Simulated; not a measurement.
The same kind of calculation was made for two systems.

**A.** InP (3C polytype, cell built by hand), space group F-43m.

Symmetry: F-43m, No. 216, cubic system. The conventional cell has a = 5.908 Å, b = 5.908 Å, c = 5.908 Å, α = 90.00°, β = 90.00°, γ = 90.00°. Nearest to In lie 4 P at 2.56 Å. Nearest to P lie 4 In at 2.56 Å. Farther neighbours are not listed.

```xyz
2
Lattice="0.0000 2.9538 2.9538 2.9538 0.0000 2.9538 2.9538 2.9538 0.0000" Properties=species:S:1:pos:R:3 pbc="T T T"
In    0.0000    0.0000    0.0000
P     4.4308    4.4308    4.4308
```

Method: DFT r2SCAN, scalar-relativistic, plane waves, PAW; PAW set soft_1. Run with cutoff 500 eV, 8×8×8 k-mesh, Gaussian occupations, smearing width 0.01 eV, band mesh 18×18×18, PAW set soft 1. The valence top is 3-fold degenerate, so holes have several branches whose masses depend on direction. Spin–orbit coupling, left out here, would split a branch off, which lowers the hole density of states and the p-type Seebeck coefficient. Semilocal functionals usually give gaps that are too small, and light masses that are too light along with them. Spin–orbit coupling is left out, which can shift and split bands of the heavier elements.

**B.** AlN, space group Fm-3m.

It takes space group Fm-3m (No. 225, cubic). Conventional cell: a = 4.036 Å, b = 4.036 Å, c = 4.036 Å, α = 90.00°, β = 90.00°, γ = 90.00°. Nearest to Al lie 6 N at 2.02 Å. Nearest to N lie 6 Al at 2.02 Å. Farther neighbours and most contacts between anions are not listed.

```xyz
2
Lattice="0.0000 2.0182 2.0182 2.0182 0.0000 2.0182 2.0182 2.0182 0.0000" Properties=species:S:1:pos:R:3 pbc="T T T"
Al    0.0000    0.0000    0.0000
N     2.0182    2.0182    2.0182
```

Level of theory: DFT r2SCAN, scalar-relativistic, plane waves, PAW; PAW set soft_1. Settings: cutoff 600 eV, 8×8×8 k-mesh, Gaussian occupations, smearing width 0.01 eV, band mesh 18×18×18, PAW set soft 1. Without spin–orbit coupling the valence top is threefold; the coupling would split off one band and change the heavy-hole masses.

Question: Which has the larger gap on the path, and by how much?

A larger difference of electronegativity makes bonds more ionic and tends to widen the gap: it is 1.4 in B and 0.4 in A. B: 5.53 eV, against 1.02 eV for A. The difference is 4.51 eV, a factor of 5.4.

For A:

The electronic bands at the labelled points (eV, zero at the Fermi level of the run; v1 is the highest filled band, c1 the lowest empty one):

| point | v3 | v2 | v1 | c1 | c2 | c3 | c4 |
| --- | --- | --- | --- | --- | --- | --- | --- |
| Γ | -0.51 | -0.51 | -0.51 | 0.51 | 3.91 | 3.91 | 3.91 |
| halfway | -3.84 | -1.92 | -1.92 | 2.27 | 2.92 | 6.26 | 6.26 |
| X | -6.28 | -2.84 | -2.84 | 1.53 | 2.02 | 9.21 | 9.61 |
| halfway | -6.24 | -3.26 | -2.74 | 1.81 | 2.64 | 8.35 | 8.67 |
| U | -6.13 | -3.81 | -2.46 | 2.13 | 4.18 | 7.42 | 7.44 |
| jump to K | -6.13 | -3.81 | -2.46 | 2.13 | 4.18 | 7.42 | 7.44 |
| halfway | -4.32 | -2.50 | -1.08 | 2.62 | 4.51 | 4.83 | 5.05 |
| Γ | -0.51 | -0.51 | -0.51 | 0.51 | 3.91 | 3.91 | 3.91 |
| halfway | -3.95 | -1.07 | -1.07 | 1.58 | 4.62 | 4.62 | 5.17 |
| L | -6.26 | -1.48 | -1.48 | 1.28 | 4.63 | 4.63 | 6.98 |
| halfway | -6.07 | -3.19 | -2.14 | 2.95 | 3.99 | 5.73 | 7.11 |
| W | -6.12 | -3.47 | -3.41 | 4.06 | 4.17 | 5.46 | 6.06 |
| halfway | -6.21 | -3.17 | -3.15 | 2.46 | 2.87 | 7.58 | 7.66 |
| X | -6.28 | -2.84 | -2.84 | 1.53 | 2.02 | 9.21 | 9.61 |

The electronic bands as a text plot (rows in eV, shown from -6.3 to 3.9 only):

```
    3.7 |++              +         +++++                ++ ++
    3.3 |  ++                                          +    +
    2.9 |    +++++      +   ++++                      +      +
    2.4 |    +++  +    +   +    +++                  +       +++
    2.0 |  ++   ++ ++++++++                         +         + +
    1.6 |         +++++            ++    +++++++  ++           ++
    1.2 | +                          +          ++
    0.7 |                               +
    0.3 |+                            ++
   -0.1 |
   -0.5 |**                        ********
   -1.0 | ***                   *****   *  **
   -1.4 |    *                **     *       *******
   -1.8 |  ** **            **   **      **       ****
   -2.2 |       **        **       **               * *
   -2.7 |         ********      *                    * **       *
   -3.1 |    *        **      **           *          *  *   ***
   -3.5 |               **  **   **                    ******
   -3.9 |     **          **                *
   -4.4 |                       *
   -4.8 |       **                           **
   -5.2 |                     **
   -5.6 |         *         **                 *
   -6.1 |          *********                    *****************
         Γ           X  U|K            Γ         L        W     X
```

For B:

Electronic bands along the path, in eV, zero at the Fermi level of the run; v1 is the highest filled band, c1 the lowest empty one:

| point | v3 | v2 | v1 | c1 | c2 |
| --- | --- | --- | --- | --- | --- |
| Γ | -2.76 | -2.76 | -2.76 | 3.77 | 10.16 |
| halfway | -6.71 | -4.45 | -4.45 | 5.47 | 5.92 |
| X | -10.33 | -5.67 | -5.67 | 2.76 | 3.23 |
| halfway | -10.11 | -6.67 | -5.54 | 3.18 | 4.56 |
| U | -9.45 | -8.32 | -5.16 | 3.97 | 7.43 |
| jump to K | -9.45 | -8.32 | -5.16 | 3.97 | 7.43 |
| halfway | -7.54 | -5.46 | -3.40 | 6.71 | 8.09 |
| Γ | -2.76 | -2.76 | -2.76 | 3.77 | 10.16 |
| halfway | -7.21 | -3.39 | -3.39 | 4.96 | 9.44 |
| L | -11.23 | -3.92 | -3.92 | 4.18 | 9.21 |
| halfway | -10.33 | -6.57 | -4.82 | 6.55 | 6.79 |
| W | -8.60 | -8.60 | -6.72 | 6.34 | 8.94 |
| halfway | -9.88 | -6.79 | -6.23 | 4.24 | 5.16 |
| X | -10.33 | -5.67 | -5.67 | 2.76 | 3.23 |

The electronic bands as a text plot (rows in eV, shown from -10.8 to 8.8 only):

```
    8.4 |  ++                 +++++++               +   ++ +
    7.5 |                 +                          + +
    6.7 |    +           +    +++                     ++  + +
    5.9 |    +++            ++   ++                  +  ++ ++
    5.1 |  ++ ++++      +  +       ++      ++       +        +
    4.3 | +     ++     +  +          +  +++  +++++++         ++
    3.5 |+        ++++++++            ++                      +++
    2.7 |          ++++                                         +
    1.8 |
    1.0 |
    0.2 |
   -0.6 |
   -1.4 |
   -2.2 |
   -3.0 |****                   *************
   -3.8 |  ***                **   **        ********
   -4.7 |     ****         ***   ****    **         ***
   -5.5 |    *    *********     *          *         * *       **
   -6.3 |             **      ** **                   * ** *****
   -7.1 |     **        *                   *          *  *  *
   -7.9 |       **       ** **  *                       *  **
   -8.7 |                  *  **             **          ***
   -9.5 |         *      ** **                         **   **
  -10.4 |          ******                      *     **       ***
         Γ           X  U|K            Γ         L        W     X
```

Wall times in the study that this comes from, which may hold more runs than are used here (2 atoms), all on 4 threads of Intel Xeon at 2.50GHz (Skylake/Cascade Lake), shared host:

| run | level | formula | k-mesh | cutoff | dense mesh | runs | wall time |
| --- | --- | --- | --- | --- | --- | --- | --- |
| SCF | r2SCAN | AlN | 8×8×8 | 600 eV | – | 1 | 1.6 s |
| cell relaxation | r2SCAN | AlN | 8×8×8 | 600 eV | – | 2 | 3.5 to 5.1 s each |
| SCF, dense-mesh levels and bands, from a saved state | r2SCAN | AlN | 8×8×8 | 600 eV | 18×18×18 | 1 | 3.1 s |
| SCF and states at listed k-points, from a saved state | r2SCAN | AlN | 8×8×8 | 600 eV | – | 1 | 2.3 s |
| SCF | PBEsol | AlN | 8×8×8 | 600 eV | – | 1 | 1.1 s |
| SCF, dense-mesh levels and bands, from a saved state | PBEsol | AlN | 8×8×8 | 600 eV | 18×18×18 | 1 | 2.3 s |
| SCF and states at listed k-points, from a saved state | PBEsol | AlN | 8×8×8 | 600 eV | – | 1 | 1.4 s |
| SCF | r2SCAN | InP | 6×6×6 | 500 eV | – | 1 | 2.9 s |
| cell relaxation | r2SCAN | InP | 8×8×8 | 500 eV | – | 2 | 7 to 15 s each |
| SCF, dense-mesh levels and bands, from a saved state | r2SCAN | InP | 8×8×8 | 500 eV | 18×18×18 | 1 | 13 s |
| SCF and states at listed k-points, from a saved state | r2SCAN | InP | 8×8×8 | 500 eV | – | 1 | 11 s |
| SCF | r2SCAN, spin-orbit | InP | 8×8×8 | 500 eV | – | 1 | 13 s |
| SCF, dense-mesh levels and bands, from a saved state | r2SCAN, spin-orbit | InP | 8×8×8 | 500 eV | 18×18×18 | 1 | 55 s |
| SCF and states at listed k-points, from a saved state | r2SCAN, spin-orbit | InP | 8×8×8 | 500 eV | – | 1 | 39 s |

Each time is that of one step. Some steps read the files of earlier runs, which need not all be listed here.

[Launcher and loader lines and one remark on files are left out of these logs.]

[Logs are printed without paths, hosts, clocks, repeated set-up lines and the standing remarks that a program may print on its own settings, such as how far it seeks lower states.]

[Hosts, paths, dates, database ids (printed as entryN), source tags and the programs' standing remarks are cut or masked in the printed files.]
